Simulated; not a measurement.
# WSSe/WSSe/WSSe (multilayer of trigonal-prismatic sheets): band gap by G0W0 on LDA

How far does one-shot GW move the LDA gap of WSSe/WSSe/WSSe (multilayer of trigonal-prismatic sheets)?

Program: an electronic-structure code. Level of theory: LDA, then G0W0 on it, plane waves, PAW. Results are calculated unless marked as measured.

### 1. The starting structure

The cell holds 9 atoms: 3 W, 3 S and 3 Se. Cell: a = 3.252 Å, b = 3.252 Å, c = 58.800 Å, α = 90.0°, β = 90.0°, γ = 120.0°. Regions: layer 1 (WSSe), 3 atoms (1 W, 1 S and 1 Se); layer 2 (WSSe), 3 atoms (1 W, 1 S and 1 Se); layer 3 (WSSe), 3 atoms (1 W, 1 S and 1 Se). Vacuum lies along c.

The start is a generated structure, not a measured one. Spin-orbit coupling is left out unless a step names it. The Coulomb interaction is cut off across the vacuum.

The logs state that the PAW files were generated under PBE.

### 2. Relaxation

The structure is relaxed first.

This step: DFT, LDA, plane waves, PAW; PAW set soft_1.

input.yaml reads:

```yaml
crystal:
  lattice:
    - [3.2525, 0.0, 0.0]
    - [-1.62625, 2.8167476258, 0.0]
    - [0.0, 0.0, 58.8]
  atoms:
    - { symbol: W, position: [0.3333333333, 0.6666666667, 0.3930272109] }
    - { symbol: S, position: [0.6666666667, 0.3333333333, 0.4205782313] }
    - { symbol: Se, position: [0.6666666667, 0.3333333333, 0.3654761905] }
    - { symbol: W, position: [0.6666666667, 0.3333333333, 0.5] }
    - { symbol: S, position: [0.3333333333, 0.6666666667, 0.5275510204] }
    - { symbol: Se, position: [0.3333333333, 0.6666666667, 0.4724489796] }
    - { symbol: W, position: [0.3333333333, 0.6666666667, 0.6069727891] }
    - { symbol: S, position: [0.6666666667, 0.3333333333, 0.6345238095] }
    - { symbol: Se, position: [0.6666666667, 0.3333333333, 0.5794217687] }
  periodic: [true, true, false]
kpoints:
  mp_grid: { grid: [9, 9, 1] }
hamiltonian:
  xc: lda
  pseudopotentials: { kind: paw, paw: { folder: soft_1 }, xc_functional: pbe }
scf:
  occupations: { method: fermi_dirac, width: 0.02 }
relax:
  f_tol: 0.01
  max_steps: 100
  cell: {}
```

Run with:

```bash
$ dft run input.yaml --threads 3 --pin off --max-ram 92160MiB --backend cuda --events-out ev --progress --plain --runs-dir out --devices 1 --max-vram 13GiB
```

Numbers of over 12 decimals in the logs are rounded to 6 here.

What it wrote:

```text
GPUs: using 1 of 1 available (devices: 1).
Engine: dft, x86_64-unknown-linux-gnu
Pseudopotentials: kind: paw
Pseudopotential: W, paw, valence charge 14, recommended cutoff 420 eV (normal), soft_1/W.paw
Pseudopotential: S, paw, valence charge 6, recommended cutoff 420 eV (normal), soft_1/S.paw
Pseudopotential: Se, paw, valence charge 16, recommended cutoff 420 eV (normal), soft_1/Se.paw
Functional definition: SPW92
  exchange = slater_x
  correlation = pw_c
device memory: the entry about to start is reckoned to put 5.2 GiB on a device that reports 65.4 GiB free (of which the cap on the GPU budget leaves the run 13.0 GiB)
GPU FFT provider: cuFFT
GPU libraries: cuBLAS 13.8.2, cuFFT 12.4.0, cuSOLVER 12.3.4
Crystal: 9 atoms, lattice volume = 538.695 Å³
Basis set: ecut = 420 eV, 10757 PW (Γ)
Bands: 65, of which v1, the nominal top of the filled ones, is band 54 counted from 1 (53 counted from 0)
Symmetry: 6 space group operations
Space group: P3m1 (ITA 156), of the structure as read, at distance tolerance 8.1e-5 Å
k-points: 12 of 81 (time reversal used)
Non-local potential: W, projectors of the file, l = 0: 3, l = 1: 2, l = 2: 2, l = 3: 1
Non-local potential: S, projectors of the file, l = 0: 2, l = 1: 2, l = 2: 1
Non-local potential: Se, projectors of the file, l = 0: 2, l = 1: 2, l = 2: 3, l = 3: 1
PAW form: soft (Blöchl's): semilocal exchange-correlation on the pseudo side does not see the compensation charge
PAW frozen core: W, regenerated for the run's functional, and the local potential with it (the file was generated under x = pbe(κ = 0.804, μ = 0.219515), c = pbe(β = 0.066725))
PAW frozen core: S, regenerated for the run's functional, and the local potential with it (the file was generated under x = pbe(κ = 0.804, μ = 0.219515), c = pbe(β = 0.066725))
PAW frozen core: Se, regenerated for the run's functional, and the local potential with it (the file was generated under x = pbe(κ = 0.804, μ = 0.219515), c = pbe(β = 0.066725))
PAW one-centre angular grid: W, 590 points (default); XC on 64 Gauss nodes
PAW one-centre angular grid: S, 110 points (default); XC on 64 Gauss nodes
PAW one-centre angular grid: Se, 590 points (default); XC on 64 Gauss nodes
Initial density: superposition of atomic densities (neutral atoms: chi_scale 0, normalization atom)
Initial wavefunctions: pseudopotential atomic-orbital guess
GPU buffer pool allocated for 230400 grid points (all kernels)
GPU transforms: local potential and band sums: pruned to the plane-wave sphere, on 24×24×400
Functional: x = slater, c = lda
SCF iter   1: F=—  HF=-49157.797507 eV  |F-HF|=—  |Δ(HF+E_count)|=         —  Δρ=2.17e-2  dr2=3.48e0  ethr=3.10e-3  ⟨swp⟩=13.5  Hψ=4757  notcnv=0
preconditioner: auto → Resta (q_TF=auto, 2.087 Å⁻¹)  ε∞=2.9  [insulator: Δε(μ)=1.097 eV  Ē_g=8.527 eV  σ=0.020 eV  W_gap=1.00  n_scr=38 (ndim 8)  ℏωp=11.8 eV  f_vac=0.669  D(μ)=0.00/eV (n_scr^D=0)  ε∞_Penn≈2.9  vacuum switching on, ρ_ref=5.3e-3 e/Å³]
SCF iter   2: F=—  HF=-49156.905937 eV  |F-HF|=—  |Δ(HF+E_count)|=   8.92e-1  Δρ=1.01e-2  dr2=2.22e0  ethr=3.10e-3  ⟨swp⟩=3.7  Hψ=1447  notcnv=0  defer=54
preconditioner: auto → LDOS  [insulator: Δε(μ)=0.117 eV  Ē_g=8.261 eV  σ=0.020 eV  W_gap=0.54  n_scr=38 (ndim 8)  ℏωp=11.8 eV  f_vac=0.669  D(μ)=0.76/eV (n_scr^D=8)  ε∞_Penn≈3.0  β→1.0]
SCF iter   3: F=—  HF=-49156.956286 eV  |F-HF|=—  |Δ(HF+E_count)|=   5.03e-2  Δρ=7.65e-3  dr2=1.89e0  ethr=2.06e-3  ⟨swp⟩=4.2  Hψ=1612  notcnv=0  defer=28
SCF iter   4: F=—  HF=-49156.874628 eV  |F-HF|=—  |Δ(HF+E_count)|=   8.17e-2  Δρ=6.96e-3  dr2=2.24e0  ethr=1.75e-3  ⟨swp⟩=5.4  Hψ=1533  notcnv=0  defer=28
SCF iter   5: F=—  HF=-49156.720406 eV  |F-HF|=—  |Δ(HF+E_count)|=   1.54e-1  Δρ=3.70e-3  dr2=5.33e-1  ethr=1.75e-3  ⟨swp⟩=3.4  Hψ=1138  notcnv=0  defer=29
SCF iter   6: F=—  HF=-49156.672313 eV  |F-HF|=—  |Δ(HF+E_count)|=   4.81e-2  Δρ=9.98e-4  dr2=3.59e-2  ethr=4.94e-4  ⟨swp⟩=3.7  Hψ=1277  notcnv=0  defer=30
SCF iter   7: F=—  HF=-49156.670738 eV  |F-HF|=—  |Δ(HF+E_count)|=   1.57e-3  Δρ=4.38e-4  dr2=8.78e-3  ethr=3.32e-5  ⟨swp⟩=3.7  Hψ=1462  notcnv=0  defer=42
SCF iter   8: F=—  HF=-49156.670424 eV  |F-HF|=—  |Δ(HF+E_count)|=   3.14e-4  Δρ=2.29e-4  dr2=5.28e-3  ethr=8.13e-6  ⟨swp⟩=2.6  Hψ=1045  notcnv=0  defer=42
SCF iter   9: F=—  HF=-49156.670295 eV  |F-HF|=—  |Δ(HF+E_count)|=   1.29e-4  Δρ=1.75e-4  dr2=2.74e-3  ethr=4.89e-6  ⟨swp⟩=2.9  Hψ=1141  notcnv=0  defer=42
SCF iter  10: F=—  HF=-49156.670137 eV  |F-HF|=—  |Δ(HF+E_count)|=   1.57e-4  Δρ=1.42e-4  dr2=2.78e-4  ethr=2.54e-6  ⟨swp⟩=2.8  Hψ=1127  notcnv=0  defer=42
SCF iter  11: F=—  HF=-49156.669524 eV  |F-HF|=—  |Δ(HF+E_count)|=   6.14e-4  Δρ=7.24e-5  dr2=1.84e-4  ethr=2.58e-7  ⟨swp⟩=3.1  Hψ=1383  notcnv=0  defer=42
SCF iter  12: F=—  HF=-49156.669658 eV  |F-HF|=—  |Δ(HF+E_count)|=   1.34e-4  Δρ=4.06e-5  dr2=2.03e-5  ethr=1.71e-7  ⟨swp⟩=2.8  Hψ=1036  notcnv=0  defer=42
SCF iter  13: F=—  HF=-49156.670089 eV  |F-HF|=—  |Δ(HF+E_count)|=   4.31e-4  Δρ=1.68e-5  dr2=5.70e-6  ethr=1.88e-8  ⟨swp⟩=3.5  Hψ=1396  notcnv=0  defer=41
SCF iter  14: F=—  HF=-49156.670079 eV  |F-HF|=—  |Δ(HF+E_count)|=   1.01e-5  Δρ=1.09e-5  dr2=5.81e-6  ethr=5.28e-9  ⟨swp⟩=3.6  Hψ=1343  notcnv=0  defer=38
[...]
[... from here on, the SCF cycles and remarks between the steps are left out ...]
relax step   2: F+E_penalty+E_count = -49156.94633415 eV  Δ(F+E_penalty+E_count) = -2.762e-1 eV  max|allowed force component| = 1.505e0 eV/Å  Δτ_max = 0.1944 Å  P = +11.404 N/m  Ω = 497.505 Å³  energy of the carried Pulay correction = +3.904e-3 eV  fix = [c, alpha, beta]  reactions: c +0.000 N/m  (14 SCF iters, dr2 threshold 9.00e-7 eV, accepted)
relax step   3: F+E_penalty+E_count = -49157.14867614 eV  Δ(F+E_penalty+E_count) = -2.023e-1 eV  max|allowed force component| = 9.037e-2 eV/Å  Δτ_max = 0.1453 Å  P = -2.657 N/m  Ω = 522.851 Å³  energy of the carried Pulay correction = +1.466e-3 eV  fix = [c, alpha, beta]  reactions: c -0.000 N/m  (10 SCF iters, dr2 threshold 9.00e-7 eV, accepted)
relax step   4: F+E_penalty+E_count = -49157.15914603 eV  Δ(F+E_penalty+E_count) = -1.047e-2 eV  max|allowed force component| = 1.067e-1 eV/Å  Δτ_max = 0.0620 Å  P = -0.018 N/m  Ω = 516.768 Å³  energy of the carried Pulay correction = +2.040e-3 eV  fix = [c, alpha, beta]  reactions: c -0.000 N/m  (8 SCF iters, dr2 threshold 9.00e-7 eV, accepted)
relax step   5: F+E_penalty+E_count = -49157.15978299 eV  Δ(F+E_penalty+E_count) = -6.370e-4 eV  max|allowed force component| = 4.171e-3 eV/Å  Δτ_max = 0.0158 Å  P = +0.002 N/m  Ω = 517.086 Å³  energy of the carried Pulay correction = +2.010e-3 eV  fix = [c, alpha, beta]  reactions: c +0.000 N/m  (8 SCF iters, dr2 threshold 7.11e-7 eV, accepted)
relax step   6: F+E_penalty+E_count = -49157.15969305 eV  Δ(F+E_penalty+E_count) = +8.994e-5 eV  max|allowed force component| = 1.225e-2 eV/Å  Δτ_max = 0.0150 Å  P = -0.017 N/m  Ω = 517.187 Å³  energy of the carried Pulay correction = +2.000e-3 eV  fix = [c, alpha, beta]  (14 SCF iters, rejected (line search))
relax step   7: F+E_penalty+E_count = -49157.15980983 eV  Δ(F+E_penalty+E_count) = -2.684e-5 eV  max|allowed force component| = 7.647e-4 eV/Å  Δτ_max = 0.0073 Å  P = -0.008 N/m  Ω = 517.139 Å³  energy of the carried Pulay correction = +2.005e-3 eV  fix = [c, alpha, beta]  reactions: c -0.000 N/m  (14 SCF iters, accepted)
relax step   8: F+E_penalty+E_count = -49157.15786095 eV  Δ(F+E_penalty+E_count) = +1.949e-3 eV  max|allowed force component| = 5.307e-4 eV/Å  Δτ_max = 0.0000 Å  P = -0.015 N/m  Ω = 517.139 Å³  fix = [c, alpha, beta]  reactions: c -0.000 N/m  stress off target by 1.50e-2 N/m on what of the cell is left free  SCF on the basis re-selected at this cell (its energy is not comparable with the rows above)  (9 SCF iters)
basis re-selected at this cell: Δ(F+E_penalty+E_count) = +1.949e-3 eV, ΔP = -0.007 N/m vs the last step (what re-selecting the basis moved, of the pressure what is left beyond the Pulay correction that the steps carried, after the strain that the cell walked since its last selection, with what the two solves' SCF thresholds leave and, on support functions, any second-order correction that the steps lacked; it is no m [...]
SCF converged after 9 iterations
Free energy (F): -49157.157861 eV
Harris-Foulkes:  -49157.157861 eV  (|F-HF|=3.42e-10)
Internal energy: -49157.157861 eV  (E = F + TS)
E sigma→0 (E₀):  -49157.157861 eV
Entropy (-TS):   -0.000000 eV (-0.000 meV/atom)
Fermi energy:    -4.709652 eV
--- Per-component energies (eV) ---
  E_band       = -3459.978241
  E_kinetic    = 1929.988467
  E_local      = -1049444.303444  (includes V_loc(G=0)·N_el)
  E_nonlocal   = -1002.247953
  E_hartree    = 523696.880072
  E_xc         = -1321.671881
  E_vxc        = -1221.845013  (∫ρ·V_xc dr)
  E_paw        = -32841.566339  (= ΣΔE_a)
  E_vpaw       = -1115.329313  (= ΣTr[D̂ρ^β])
  E_aug_tail   = -0.000628  (compensation charges beyond the density's cutoff)
  E_ewald      = 509817.802424
  E_core_change = 7.961421  (= ΣΔE_core)
  E_smearing   = -0.000000  (= −TS)
  E_closure    = 0.000000  (closes the sum)
  Σ components = -49157.157861   (vs F -49157.157861, Δ=0.00e0)
--- Forces (eV/Å), atoms counted from 1 ---
  atom   1  W      0.00000000     0.00000000    -0.00005280
  atom   2  S      0.00000000    -0.00000000     0.00014647
  atom   3  Se     0.00000000    -0.00000000    -0.00007275
  atom   4  W      0.00000000     0.00000000    -0.00038847
  atom   5  S     -0.00000000     0.00000000    -0.00043846
  atom   6  Se     0.00000000     0.00000000     0.00051603
  atom   7  W      0.00000000     0.00000000    -0.00002234
  atom   8  S      0.00000000     0.00000000     0.00003196
  atom   9  Se     0.00000000    -0.00000000     0.00014802
  max |Σ_I F_I| component: 1.32e-4 eV/Å
--- 2D stress c σ (N/m, compression-positive) ---
       -0.014988       0.000000      -0.000000
        0.000000      -0.014988      -0.000000
       -0.000000      -0.000000      -0.000000
  P = ½ c Tr σ = -0.0150 N/m
--- Band table (eV; the first three rows and the last of 12) ---
  k-point 0: bands = [... 50 lower, -6.2842, -6.0447, -5.5225, -4.9423, -3.2055, -3.2055, -2.9023, -2.9023, ... 7 higher]
  k-point 1: bands = [... 50 lower, -6.4794, -6.0714, -5.6352, -5.1772, -3.5890, -3.3369, -3.2011, -2.8725, ... 7 higher]
  k-point 2: bands = [... 50 lower, -6.7084, -6.6467, -6.2730, -5.7550, -4.1939, -3.5758, -3.5489, -3.0709, ... 7 higher]
  k-point 11: bands = [... 50 lower, -7.3969, -6.2991, -5.7118, -5.0871, -4.4040, -3.7996, -3.3978, -3.1911, ... 7 higher]
  the weakly bound empty levels are not read free of the cell's end (no_gap_told)
--- Relaxed structure (7 steps of the walk, 6 accepted, 1 SCFs on fresh bases) ---
  F+E_penalty+E_count = -49157.15786095 eV   max|allowed force component| = 5.307e-4 eV/Å   (the final SCF, on the basis selected at the relaxed cell)
  cell:  # Å, volume = 517.1387 Å³
    - [3.186761, -4.865640971929752e-18, 0]
    - [-1.593381, 2.759816, 0]
    - [0, 0, 58.8]
  atoms:
    - { symbol: W, position: [0.333333, 0.666667, 0.394876] }
    - { symbol: S, position: [0.666667, 0.333333, 0.420887] }
    - { symbol: Se, position: [0.666667, 0.333333, 0.366005] }
    - { symbol: W, position: [0.666667, 0.333333, 0.500977] }
    - { symbol: S, position: [0.333333, 0.666667, 0.526982] }
    - { symbol: Se, position: [0.333333, 0.666667, 0.472055] }
    - { symbol: W, position: [0.333333, 0.666667, 0.607063] }
    - { symbol: S, position: [0.666667, 0.333333, 0.633019] }
    - { symbol: Se, position: [0.666667, 0.333333, 0.578136] }
```

It took 29 s on 1 × NVIDIA H100 80GB HBM3 (shared by 6 runs) with 3 threads of AMD EPYC 7R13 (Zen 3), shared host; peak memory 1.1 GiB; 49 s of CPU time.

Relaxation path:

| step | energy less that of the first step (eV) | largest force component (eV/Å) | volume (Å³) |
| --- | --- | --- | --- |
| 1 | 0.0000 | 2.5111 | 538.69 |
| 2 | -0.2762 | 1.5048 | 497.50 |
| 3 | -0.4786 | 0.0904 | 522.85 |
| 4 | -0.4891 | 0.1067 | 516.77 |
| 5 | -0.4897 | 0.0042 | 517.09 |
| 6 | -0.4896 | 0.0122 | 517.19 |
| 7 | -0.4897 | 0.0008 | 517.14 |
| 8* | -0.4878 | 0.0005 | 517.14 |

Relaxation steps marked * repeat the geometry before them on a plane-wave basis chosen anew for their cell, so energy and pressure can jump there. Relaxation step 6 was tried and not accepted.

Forces are held to the 6 operations that the run works with; a distortion that breaks them can't arise in this run.

```
cell as run  before  after  change
      a (Å)   3.252  3.187  -2.0 %
      b (Å)   3.252  3.187  -2.0 %
```

The atoms that moved most (Å, along periodic axes as changes of fractional coordinates times the final cell, across vacuum about the mean position):

```
atom     dx     dy      dz  length
  W1  0.000  0.000   0.109   0.109
  S8  0.000  0.000  -0.088   0.088
 Se9  0.000  0.000  -0.076   0.076
  W4  0.000  0.000   0.057   0.057
  S5  0.000  0.000  -0.033   0.033
 Se3  0.000  0.000   0.031   0.031
 Se6  0.000  0.000  -0.023   0.023
  S2  0.000  0.000   0.018   0.018
```

The program's warnings for this run: band table not solved further.

(Part 1 of 3 ends here.)

[Paths, hosts, dates, memory and timing lines, banners, echoed tables and standing remarks are left out of the program output.]

[Logs are printed without paths, hosts, clocks, repeated set-up lines and the standing remarks that a program may print on its own settings, such as how far it seeks lower states.]

[Runs of the session that timed out or met a known fault of the program may be left out.]

[Cells called generated may have been cut or substituted from an entry of the Crystallography Open Database or the Materials Project.]

[Hosts, paths, dates, database ids (printed as entryN), source tags and the programs' standing remarks are cut or masked in the printed files.]
